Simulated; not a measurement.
# Al(100) + 1 ML O (top) / vacuum / Al(100): current against voltage

How does Al(100) + 1 ML O (top) / vacuum / Al(100) conduct as the bias rises, and where does the voltage fall?

Main program and level: unnamed code; plane-wave DFT, PBE, PAW files; relaxation of a short slab with its outermost layers held, in the first sound run; inputs show where later runs differ.

## 1. The structure

The cell holds 9 atoms: 8 Al and 1 O. Its edges and angles: a = 2.862 Å, b = 2.862 Å, c = 34.305 Å, α = 90.0°, β = 90.0°, γ = 90.0°. It derives from Al. Vacuum lies along c.

## 2. Relaxing the junction's middle

The distances at the junction aren't known in advance. A short slab of four layers a side finds them cheaply; its lowest layers are held, and so are the top ones, which fixes the distance between the electrodes.

The input, input.yaml:

```yaml
crystal:
  lattice:
    - [2.862347037, 0.0, 0.0]
    - [0.0, 2.862347037, 0.0]
    - [0.0, 0.0, 34.3050835185]
  atoms:
    - { symbol: Al, position: [0.5, 0.5, 0.174901192] }
    - { symbol: Al, position: [0.0, 0.0, 0.2339007569] }
    - { symbol: Al, position: [0.5, 0.5, 0.2929003217] }
    - { symbol: Al, position: [0.0, 0.0, 0.3518998866] }
    - { symbol: O, position: [0.0, 0.0, 0.414898524] }
    - { symbol: Al, position: [0.0, 0.0, 0.5606495174] }
    - { symbol: Al, position: [0.5, 0.5, 0.6196490822] }
    - { symbol: Al, position: [0.0, 0.0, 0.6786486471] }
    - { symbol: Al, position: [0.5, 0.5, 0.737648212] }
kpoints:
  mp_grid: { grid: [9, 9, 1] }
hamiltonian:
  xc: pbe
scf:
  occupations: { method: fermi_dirac, width: 0.1 }
relax:
  f_tol: 0.03
  max_steps: 80
  constraints: [{ sites: [0, 1, 8, 7] }]
output:
  write_potential: true
  write_density: true
  volumetric_format: npy
```

Command:

```
> dft run input.yaml --threads 8 --pin off --max-ram 14336MiB --backend cpu --events-out ev --progress --plain --runs-dir out
```

Numbers of over 12 decimals in the logs are rounded to 6 here.

Output:

```text
Engine: dft, aarch64-unknown-linux-gnu
Pseudopotentials: kind: paw
Pseudopotential: Al, paw, valence charge 3, recommended cutoff 420 eV (normal), Al.paw
Pseudopotential: O, paw, valence charge 6, recommended cutoff 420 eV (normal), O.paw
Functional definition: PBE
  parameter kappa = 0.804
  parameter beta = 0.066725
  exchange = pbe_x(kappa = kappa, mu = beta*pi^2/3)
  correlation = pbe_c(beta = beta)
Crystal: 9 atoms, lattice volume = 281.063 Å³
Basis set: ecut = 420 eV, 5519 PW (Γ), exchange–correlation on 40×40×480 points (8 copies of the dense FFT grid, shifted against one another)
Bands: 24, of which v1, the nominal top of the filled ones, is band 15 counted from 1 (14 counted from 0)
Symmetry: 8 space group operations
Space group: P4mm (ITA 99), of the structure as read, at distance tolerance 6.6e-5 Å
k-points: 15 of 81
Non-local potential: Al, projectors of the file, l = 0: 2, l = 1: 2, l = 2: 1
Non-local potential: O, projectors of the file, l = 0: 2, l = 1: 2, l = 2: 1
PAW form: soft (Blöchl's): semilocal exchange-correlation on the pseudo side does not see the compensation charge
PAW one-centre angular grid: Al, 110 points (default); XC on 64 Gauss nodes
PAW one-centre angular grid: O, 110 points (default); XC on 64 Gauss nodes
Initial density: superposition of atomic densities (neutral atoms: chi_scale 0, normalization atom), corrected by the library's trained network
Initial wavefunctions: pseudopotential atomic-orbital guess
Functional: x = pbe(κ = 0.804, μ = 0.219515), c = pbe(β = 0.066725)
SCF iter   1: F=—  HF=-4868.258024 eV  |F-HF|=—  |Δ(HF+E_count)|=         —  Δρ=5.69e-2  dr2=4.81e2  ethr=1.77e-3  ⟨swp⟩=9.4  Hψ=2437  notcnv=0  defer=1
preconditioner: auto → LDOS  [metal: Δε(μ)=0.099 eV  Ē_g=6.302 eV  σ=0.100 eV  W_gap=0.23  n_scr=20 (ndim 8)  ℏωp=11.7 eV  f_vac=0.344  D(μ)=3.39/eV (n_scr^D=16)  β→1.0]
SCF iter   2: F=—  HF=-4893.398918 eV  |F-HF|=—  |Δ(HF+E_count)|=    2.51e1  Δρ=1.75e-1  dr2=7.63e2  ethr=1.77e-3  ⟨swp⟩=6.4  Hψ=1383  notcnv=0  defer=13
SCF iter   3: F=—  HF=-4877.047161 eV  |F-HF|=—  |Δ(HF+E_count)|=    1.64e1  Δρ=1.63e-1  dr2=5.96e2  ethr=1.77e-3  ⟨swp⟩=5.2  Hψ=1083  notcnv=0  defer=5
SCF iter   4: F=—  HF=-4865.099759 eV  |F-HF|=—  |Δ(HF+E_count)|=    1.19e1  Δρ=8.25e-2  dr2=1.84e2  ethr=1.77e-3  ⟨swp⟩=4.5  Hψ=1225  notcnv=0  defer=7
SCF iter   5: F=—  HF=-4869.883568 eV  |F-HF|=—  |Δ(HF+E_count)|=    4.78e0  Δρ=1.42e-1  dr2=2.85e2  ethr=1.77e-3  ⟨swp⟩=4.3  Hψ=1225  notcnv=0  defer=5
SCF iter   6: F=—  HF=-4869.613345 eV  |F-HF|=—  |Δ(HF+E_count)|=   2.70e-1  Δρ=1.36e-1  dr2=1.12e2  ethr=1.77e-3  ⟨swp⟩=5.9  Hψ=1267  notcnv=0  defer=3
SCF iter   7: F=—  HF=-4864.391131 eV  |F-HF|=—  |Δ(HF+E_count)|=    5.22e0  Δρ=8.39e-2  dr2=8.32e1  ethr=1.77e-3  ⟨swp⟩=4.6  Hψ=1297  notcnv=0  defer=3
SCF iter   8: F=—  HF=-4863.362556 eV  |F-HF|=—  |Δ(HF+E_count)|=    1.03e0  Δρ=6.68e-2  dr2=4.08e1  ethr=1.77e-3  ⟨swp⟩=3.3  Hψ=999  notcnv=0  defer=3
SCF iter   9: F=—  HF=-4862.354838 eV  |F-HF|=—  |Δ(HF+E_count)|=    1.01e0  Δρ=1.62e-2  dr2=3.11e0  ethr=1.77e-3  ⟨swp⟩=3.0  Hψ=917  notcnv=0  defer=9
SCF iter  10: F=—  HF=-4862.640381 eV  |F-HF|=—  |Δ(HF+E_count)|=   2.86e-1  Δρ=4.02e-2  dr2=1.85e1  ethr=1.77e-3  ⟨swp⟩=2.0  Hψ=511  notcnv=0  defer=7  recentre
SCF iter  11: F=—  HF=-4862.386952 eV  |F-HF|=—  |Δ(HF+E_count)|=   2.53e-1  Δρ=2.11e-2  dr2=4.03e0  ethr=1.77e-3  ⟨swp⟩=1.5  Hψ=394  notcnv=0  defer=7
SCF iter  12: F=—  HF=-4862.307687 eV  |F-HF|=—  |Δ(HF+E_count)|=   7.93e-2  Δρ=8.28e-4  dr2=3.43e-2  ethr=1.77e-3  ⟨swp⟩=2.0  Hψ=467  notcnv=0  defer=7
SCF iter  13: F=—  HF=-4862.307504 eV  |F-HF|=—  |Δ(HF+E_count)|=   1.83e-4  Δρ=4.70e-4  dr2=1.35e-3  ethr=1.14e-4  ⟨swp⟩=1.5  Hψ=413  notcnv=0  defer=7
SCF iter  14: F=—  HF=-4862.307854 eV  |F-HF|=—  |Δ(HF+E_count)|=   3.50e-4  Δρ=1.87e-4  dr2=2.77e-4  ethr=4.50e-6  ⟨swp⟩=2.1  Hψ=582  notcnv=0  defer=7
SCF iter  15: F=-4862.307847 eV  HF=-4862.307858 eV  |F-HF|=1.17e-5  |Δ(HF+E_count)|=   3.92e-6  Δρ=3.47e-5  dr2=1.27e-5  ethr=7.50e-8  ⟨swp⟩=11.9  Hψ=3314  notcnv=0
SCF 1 converged in 15 iterations: F = -4862.307847 eV  dr2 = 1.27e-5
  greatest PAW one-centre occupation: 0.884 electrons in one spin orbital (limit 2), on the O atom at site 4 (counted from 0), in its partial waves of l = 0
relax step   1: F+E_penalty+E_count = -4862.30784655 eV  Δ(F+E_penalty+E_count) = +0.000e0 eV  max|allowed force component| = 3.535e0 eV/Å  Δτ_max = 0.0000 Å  (15 SCF iters, dr2 threshold 2.25e-5 eV, accepted)
Initial density: handed on by an earlier stage of this run
Initial wavefunctions: those handed on with the density
SCF iter   1: F=—  HF=-4863.823632 eV  |F-HF|=—  |Δ(HF+E_count)|=         —  Δρ=3.70e-2  dr2=1.99e1  ethr=3.10e-3  ⟨swp⟩=5.7  Hψ=1370  notcnv=0  defer=4
preconditioner: auto → LDOS  [metal: Δε(μ)=0.020 eV  Ē_g=6.058 eV  σ=0.100 eV  W_gap=0.05  n_scr=20 (ndim 8)  ℏωp=11.7 eV  f_vac=0.345  D(μ)=3.45/eV (n_scr^D=16)  β→1.0]
SCF iter   2: F=—  HF=-4869.132435 eV  |F-HF|=—  |Δ(HF+E_count)|=    5.31e0  Δρ=1.28e-1  dr2=3.44e2  ethr=3.10e-3  ⟨swp⟩=4.0  Hψ=951  notcnv=0  defer=8  recentre
SCF iter   3: F=—  HF=-4863.417245 eV  |F-HF|=—  |Δ(HF+E_count)|=    5.72e0  Δρ=1.89e-2  dr2=6.66e0  ethr=3.10e-3  ⟨swp⟩=2.9  Hψ=893  notcnv=0  defer=2
SCF iter   4: F=—  HF=-4863.376428 eV  |F-HF|=—  |Δ(HF+E_count)|=   4.08e-2  Δρ=1.79e-2  dr2=5.26e0  ethr=3.10e-3  ⟨swp⟩=1.7  Hψ=505  notcnv=0  defer=3
SCF iter   5: F=—  HF=-4863.323743 eV  |F-HF|=—  |Δ(HF+E_count)|=   5.27e-2  Δρ=3.40e-3  dr2=5.41e-2  ethr=3.10e-3  ⟨swp⟩=1.3  Hψ=358  notcnv=0  defer=3
SCF iter   6: F=—  HF=-4863.324557 eV  |F-HF|=—  |Δ(HF+E_count)|=   8.14e-4  Δρ=5.00e-3  dr2=3.30e-1  ethr=1.80e-4  ⟨swp⟩=1.0  Hψ=432  notcnv=0  defer=6
SCF iter   7: F=—  HF=-4863.320605 eV  |F-HF|=—  |Δ(HF+E_count)|=   3.95e-3  Δρ=1.22e-3  dr2=1.39e-2  ethr=1.80e-4  ⟨swp⟩=1.0  Hψ=384  notcnv=0  defer=6
SCF iter   8: F=—  HF=-4863.320418 eV  |F-HF|=—  |Δ(HF+E_count)|=   1.87e-4  Δρ=7.69e-4  dr2=6.23e-3  ethr=4.63e-5  ⟨swp⟩=1.0  Hψ=359  notcnv=0  defer=6
SCF iter   9: F=—  HF=-4863.320347 eV  |F-HF|=—  |Δ(HF+E_count)|=   7.13e-5  Δρ=3.70e-4  dr2=1.40e-3  ethr=2.08e-5  ⟨swp⟩=1.0  Hψ=351  notcnv=0  defer=6
SCF iter  10: F=—  HF=-4863.320334 eV  |F-HF|=—  |Δ(HF+E_count)|=   1.30e-5  Δρ=1.58e-4  dr2=5.22e-4  ethr=4.68e-6  ⟨swp⟩=1.0  Hψ=351  notcnv=0  defer=6
SCF iter  11: F=-4863.320276 eV  HF=-4863.320329 eV  |F-HF|=5.31e-5  |Δ(HF+E_count)|=   4.40e-6  Δρ=5.48e-5  dr2=5.39e-5  ethr=3.33e-7  ⟨swp⟩=10.7  Hψ=2937  notcnv=0
SCF 2 converged in 11 iterations: F = -4863.320276 eV  dr2 = 5.39e-5
  greatest PAW one-centre occupation: 0.883 electrons in one spin orbital (limit 2), on the O atom at site 4 (counted from 0), in its partial waves of l = 0
relax step   2: F+E_penalty+E_count = -4863.32027638 eV  Δ(F+E_penalty+E_count) = -1.012e0 eV  max|allowed force component| = 3.121e0 eV/Å  Δτ_max = 0.1945 Å  (11 SCF iters, dr2 threshold 1.00e-4 eV, accepted)
SCF iter   1: F=—  HF=-4864.414960 eV  |F-HF|=—  |Δ(HF+E_count)|=         —  Δρ=3.82e-2  dr2=1.43e1  ethr=3.10e-3  ⟨swp⟩=4.6  Hψ=1449  notcnv=0  defer=1
preconditioner: auto → LDOS  [metal: Δε(μ)=0.132 eV  Ē_g=6.287 eV  σ=0.100 eV  W_gap=0.30  n_scr=20 (ndim 8)  ℏωp=11.7 eV  f_vac=0.351  D(μ)=3.56/eV (n_scr^D=16)  β→1.0]
SCF iter   2: F=—  HF=-4869.843058 eV  |F-HF|=—  |Δ(HF+E_count)|=    5.43e0  Δρ=1.43e-1  dr2=4.07e2  ethr=3.10e-3  ⟨swp⟩=4.7  Hψ=1150  notcnv=0  defer=6  recentre
SCF iter   3: F=—  HF=-4863.950130 eV  |F-HF|=—  |Δ(HF+E_count)|=    5.89e0  Δρ=2.81e-2  dr2=1.07e1  ethr=3.10e-3  ⟨swp⟩=3.5  Hψ=1075  notcnv=0  defer=2
SCF iter   4: F=—  HF=-4863.365821 eV  |F-HF|=—  |Δ(HF+E_count)|=   5.84e-1  Δρ=1.21e-2  dr2=3.28e0  ethr=3.10e-3  ⟨swp⟩=2.0  Hψ=695  notcnv=0  defer=5
SCF iter   5: F=—  HF=-4863.306512 eV  |F-HF|=—  |Δ(HF+E_count)|=   5.93e-2  Δρ=3.47e-3  dr2=1.11e-1  ethr=3.10e-3  ⟨swp⟩=1.0  Hψ=455  notcnv=0  defer=5
SCF iter   6: F=—  HF=-4863.299008 eV  |F-HF|=—  |Δ(HF+E_count)|=   7.50e-3  Δρ=8.52e-4  dr2=5.66e-3  ethr=3.69e-4  ⟨swp⟩=1.1  Hψ=379  notcnv=0  defer=7
SCF iter   7: F=—  HF=-4863.299281 eV  |F-HF|=—  |Δ(HF+E_count)|=   2.73e-4  Δρ=4.48e-4  dr2=5.93e-3  ethr=1.89e-5  ⟨swp⟩=2.0  Hψ=545  notcnv=0  defer=7
SCF iter   8: F=—  HF=-4863.299176 eV  |F-HF|=—  |Δ(HF+E_count)|=   1.05e-4  Δρ=1.73e-4  dr2=7.52e-4  ethr=1.89e-5  ⟨swp⟩=1.0  Hψ=356  notcnv=0  defer=7
SCF iter   9: F=—  HF=-4863.299159 eV  |F-HF|=—  |Δ(HF+E_count)|=   1.72e-5  Δρ=1.22e-4  dr2=3.79e-4  ethr=2.51e-6  ⟨swp⟩=1.0  Hψ=351  notcnv=0  defer=7
SCF iter  10: F=-4863.299144 eV  HF=-4863.299152 eV  |F-HF|=8.07e-6  |Δ(HF+E_count)|=   6.49e-6  Δρ=3.95e-5  dr2=8.61e-6  ethr=3.33e-7  ⟨swp⟩=10.8  Hψ=2932  notcnv=0
SCF 3 converged in 10 iterations: F = -4863.299144 eV  dr2 = 8.61e-6
  greatest PAW one-centre occupation: 0.887 electrons in one spin orbital (limit 2), on the O atom at site 4 (counted from 0), in its partial waves of l = 0
relax step   3: F+E_penalty+E_count = -4863.29914414 eV  Δ(F+E_penalty+E_count) = +2.113e-2 eV  max|allowed force component| = 6.359e0 eV/Å  Δτ_max = 0.1949 Å  (10 SCF iters, dr2 threshold 1.00e-4 eV, rejected (line search))
[...]
relax step   4: F+E_penalty+E_count = -4863.67222555 eV  Δ(F+E_penalty+E_count) = -3.519e-1 eV  max|allowed force component| = 1.187e0 eV/Å  Δτ_max = 0.0948 Å  (8 SCF iters, accepted)
[...]
relax step   5: F+E_penalty+E_count = -4863.72110834 eV  Δ(F+E_penalty+E_count) = -4.888e-2 eV  max|allowed force component| = 4.809e-1 eV/Å  Δτ_max = 0.0971 Å  (7 SCF iters, dr2 threshold 1.00e-4 eV, accepted)
[...]
relax step   6: F+E_penalty+E_count = -4863.74449528 eV  Δ(F+E_penalty+E_count) = -2.339e-2 eV  max|allowed force component| = 1.952e-1 eV/Å  Δτ_max = 0.1500 Å  (6 SCF iters, dr2 threshold 3.35e-5 eV, accepted)
[...]
relax step   7: F+E_penalty+E_count = -4863.74696097 eV  Δ(F+E_penalty+E_count) = -2.466e-3 eV  max|allowed force component| = 9.303e-2 eV/Å  Δτ_max = 0.0803 Å  (6 SCF iters, dr2 threshold 6.25e-6 eV, accepted)
[...]
relax step   8: F+E_penalty+E_count = -4863.74804476 eV  Δ(F+E_penalty+E_count) = -1.084e-3 eV  max|allowed force component| = 1.981e-3 eV/Å  Δτ_max = 0.0275 Å  (5 SCF iters, dr2 threshold 1.43e-6 eV, accepted)
iter 1 solved again at ethr=8.54e-10 eV; its pass at ethr=3.10e-3 eV (dr2=2.56e-7 eV) is discarded
SCF iter   1: F=—  HF=-4863.747745 eV  |F-HF|=—  |Δ(HF+E_count)|=         —  Δρ=8.78e-6  dr2=2.59e-7  ethr=8.54e-10  ⟨swp⟩=2.1  Hψ=1154  notcnv=0  defer=9
preconditioner: auto → LDOS  [metal: Δε(μ)=0.025 eV  Ē_g=5.958 eV  σ=0.100 eV  W_gap=0.06  n_scr=20 (ndim 8)  ℏωp=11.7 eV  f_vac=0.348  D(μ)=5.58/eV (n_scr^D=20)  β→1.0]
SCF iter   2: F=—  HF=-4863.748045 eV  |F-HF|=—  |Δ(HF+E_count)|=   3.00e-4  Δρ=9.45e-6  dr2=7.03e-7  ethr=8.54e-10  ⟨swp⟩=3.0  Hψ=650  notcnv=0  defer=9
SCF iter   3: F=-4863.748045 eV  HF=-4863.748045 eV  |F-HF|=2.99e-8  |Δ(HF+E_count)|=   2.51e-8  Δρ=3.88e-6  dr2=8.44e-8  ethr=3.33e-10  ⟨swp⟩=8.3  Hψ=2414  notcnv=0
SCF 9 converged in 3 iterations: F = -4863.748045 eV  dr2 = 8.44e-8
relax step   9: F+E_penalty+E_count = -4863.74804489 eV  Δ(F+E_penalty+E_count) = -1.352e-7 eV  max|allowed force component| = 1.919e-3 eV/Å  Δτ_max = 0.0000 Å  (3 SCF iters, accepted)
NSCF: frozen V_eff on 15 k-points
the band table was solved once a step of the walk had ended and its energy, with any forces and stress, was formed, with the checks that follow a solve (2646 applications of the Hamiltonian). They found nothing against the state; the energy, forces and stress were not computed again (output.eigenvalues in the input reference)
WARN: The output density's exchange-correlation potential varies sharply where the density is thin. Do not read a vacuum level from v_tot or v_xc, or from such a field of the output density. On a cell that repeats whose density bears no net charge and no dipole along the vacuum's axis use v_es (v_loc + v_h of the components); under efield.dipole_correction with no amplitude use v_es + v_field, which holds any externa [...]
SCF converged after 3 iterations
Free energy (F): -4863.748045 eV
Harris-Foulkes:  -4863.748045 eV  (|F-HF|=2.99e-8)
Internal energy: -4863.569492 eV  (E = F + TS)
E sigma→0 (E₀):  -4863.658769 eV
Entropy (-TS):   -0.178553 eV (-19.839 meV/atom)
Fermi energy:    1.469239 eV
--- Per-component energies (eV) ---
  E_band       = -90.655831
  E_kinetic    = 342.810262
  E_local      = -8608.272772  (includes V_loc(G=0)·N_el)
  E_nonlocal   = 132.197788
  E_hartree    = 4210.877377
  E_xc         = -384.175544
  E_vxc        = -315.618929  (∫ρ·V_xc dr)
  E_paw        = -3895.443366  (= ΣΔE_a)
  E_vpaw       = -63.545944  (= ΣTr[D̂ρ^β])
  E_aug_tail   = 0.002287  (compensation charges beyond the density's cutoff)
  E_ewald      = 3338.434476
  E_smearing   = -0.178553  (= −TS)
  E_closure    = 0.000000  (closes the sum)
  Σ components = -4863.748045   (vs F -4863.748045, Δ=0.00e0)
--- Forces (eV/Å), atoms counted from 1 ---
  atom   1  Al    -0.00000000     0.00000000    -0.04568516
  atom   2  Al     0.00000000     0.00000000     0.12012185
  atom   3  Al    -0.00000000     0.00000000    -0.00106822
  atom   4  Al    -0.00000000     0.00000000    -0.00112593
  atom   5  O     -0.00000000     0.00000000    -0.00191865
  atom   6  Al     0.00000000     0.00000000     0.00091093
  atom   7  Al     0.00000000     0.00000000     0.00178119
  atom   8  Al    -0.00000000     0.00000000    -0.33425705
  atom   9  Al     0.00000000    -0.00000000     0.26117680
  max |Σ_I F_I| component: 6.42e-5 eV/Å
--- Band table (eV; the first three rows and the last of 15) ---
  k-point 0: bands = [... 11 lower, 1.4653, 1.4653, 1.7742, 2.6950, 4.5366, 5.0921, 5.8658, 6.3157, ... 5 higher]
  k-point 1: bands = [... 11 lower, 1.0162, 1.4927, 2.0518, 2.8969, 4.4199, 4.6355, 4.7547, 5.2884, ... 5 higher]
  k-point 2: bands = [... 11 lower, 0.2386, 1.4278, 1.5628, 1.6152, 2.6506, 2.6895, 2.7682, 3.5171, ... 5 higher]
  k-point 14: bands = [... 11 lower, 0.5576, 0.6576, 0.7304, 1.1817, 1.6163, 1.8380, 1.8430, 2.0563, ... 5 higher]
--- Relaxed structure (9 steps of the walk, 8 accepted, 0 SCFs on fresh bases) ---
  F+E_penalty+E_count = -4863.74804489 eV   max|allowed force component| = 1.919e-3 eV/Å
  atoms:
    - { symbol: Al, position: [0.5, 0.5, 0.174901] }
    - { symbol: Al, position: [0.0, 0.0, 0.233901] }
    - { symbol: Al, position: [0.5, 0.5, 0.295083] }
    - { symbol: Al, position: [1.4482637350768821e-18, 0.0, 0.352522] }
    - { symbol: O, position: [-3.1613941724383986e-17, 0.0, 0.401322] }
    - { symbol: Al, position: [-2.1898557198515037e-17, 0.0, 0.551245] }
    - { symbol: Al, position: [0.5, 0.5, 0.613503] }
    - { symbol: Al, position: [0.0, 0.0, 0.678649] }
    - { symbol: Al, position: [0.5, 0.5, 0.737648] }
```

It took 14 s on 8 threads of Arm Neoverse V1, shared host; peak memory 0.67 GiB.

Relaxation path:

| step | energy less that of the first step (eV) | largest force component (eV/Å) |
| --- | --- | --- |
| 1 | 0.0000 | 3.5353 |
| 2 | -1.0124 | 3.1206 |
| 3 | -0.9913 | 6.3586 |
| 4 | -1.3644 | 1.1873 |
| 5 | -1.4133 | 0.4809 |
| 6 | -1.4366 | 0.1952 |
| 7 | -1.4391 | 0.0930 |
| 8 | -1.4402 | 0.0020 |
| 9 | -1.4402 | 0.0019 |

Relaxation step 3 was tried and not accepted.

Forces are held to the 8 operations that the run works with; a distortion that breaks them can't arise in this run.

The atoms that moved most (Å):

| atom | dx | dy | dz | length |
| --- | --- | --- | --- | --- |
| O5 | 0.000 | 0.000 | -0.466 | 0.466 |
| Al6 | 0.000 | 0.000 | -0.323 | 0.323 |
| Al7 | 0.000 | 0.000 | -0.211 | 0.211 |
| Al3 | 0.000 | 0.000 | 0.075 | 0.075 |
| Al4 | 0.000 | 0.000 | 0.021 | 0.021 |

Final coordinates:

```cif
data_structure
_symmetry_space_group_name_H-M 'P 1'
_symmetry_Int_Tables_number 1
_cell_length_a 2.8623
_cell_length_b 2.8623
_cell_length_c 34.3051
_cell_angle_alpha 90.000
_cell_angle_beta 90.000
_cell_angle_gamma 90.000
_cell_volume 281.06
loop_
_atom_site_label
_atom_site_type_symbol
_atom_site_fract_x
_atom_site_fract_y
_atom_site_fract_z
_atom_site_occupancy
Al1 Al 0.50000 0.50000 0.17490 1
Al2 Al 0.00000 0.00000 0.23390 1
Al3 Al 0.50000 0.50000 0.29508 1
Al4 Al 0.00000 0.00000 0.35252 1
O5 O 0.00000 0.00000 0.40132 1
Al6 Al 0.00000 0.00000 0.55125 1
Al7 Al 0.50000 0.50000 0.61350 1
Al8 Al 0.00000 0.00000 0.67865 1
Al9 Al 0.50000 0.50000 0.73765 1
```

Numbers from this step:

* free energy: -4863.7480 eV
* energy at zero smearing: -4863.6588 eV
* Fermi energy: 1.469 eV

The largest force component on a free atom ends at 0.0019 eV/Å, under the tolerance of 0.03, after 9 steps.

[end of part 1 of 2]

[Logs are printed without paths, hosts, clocks, repeated set-up lines and the standing remarks that a program may print on its own settings, such as how far it seeks lower states.]

[Hosts, paths, dates, database ids (printed as entryN), source tags and the programs' standing remarks are cut or masked in the printed files.]
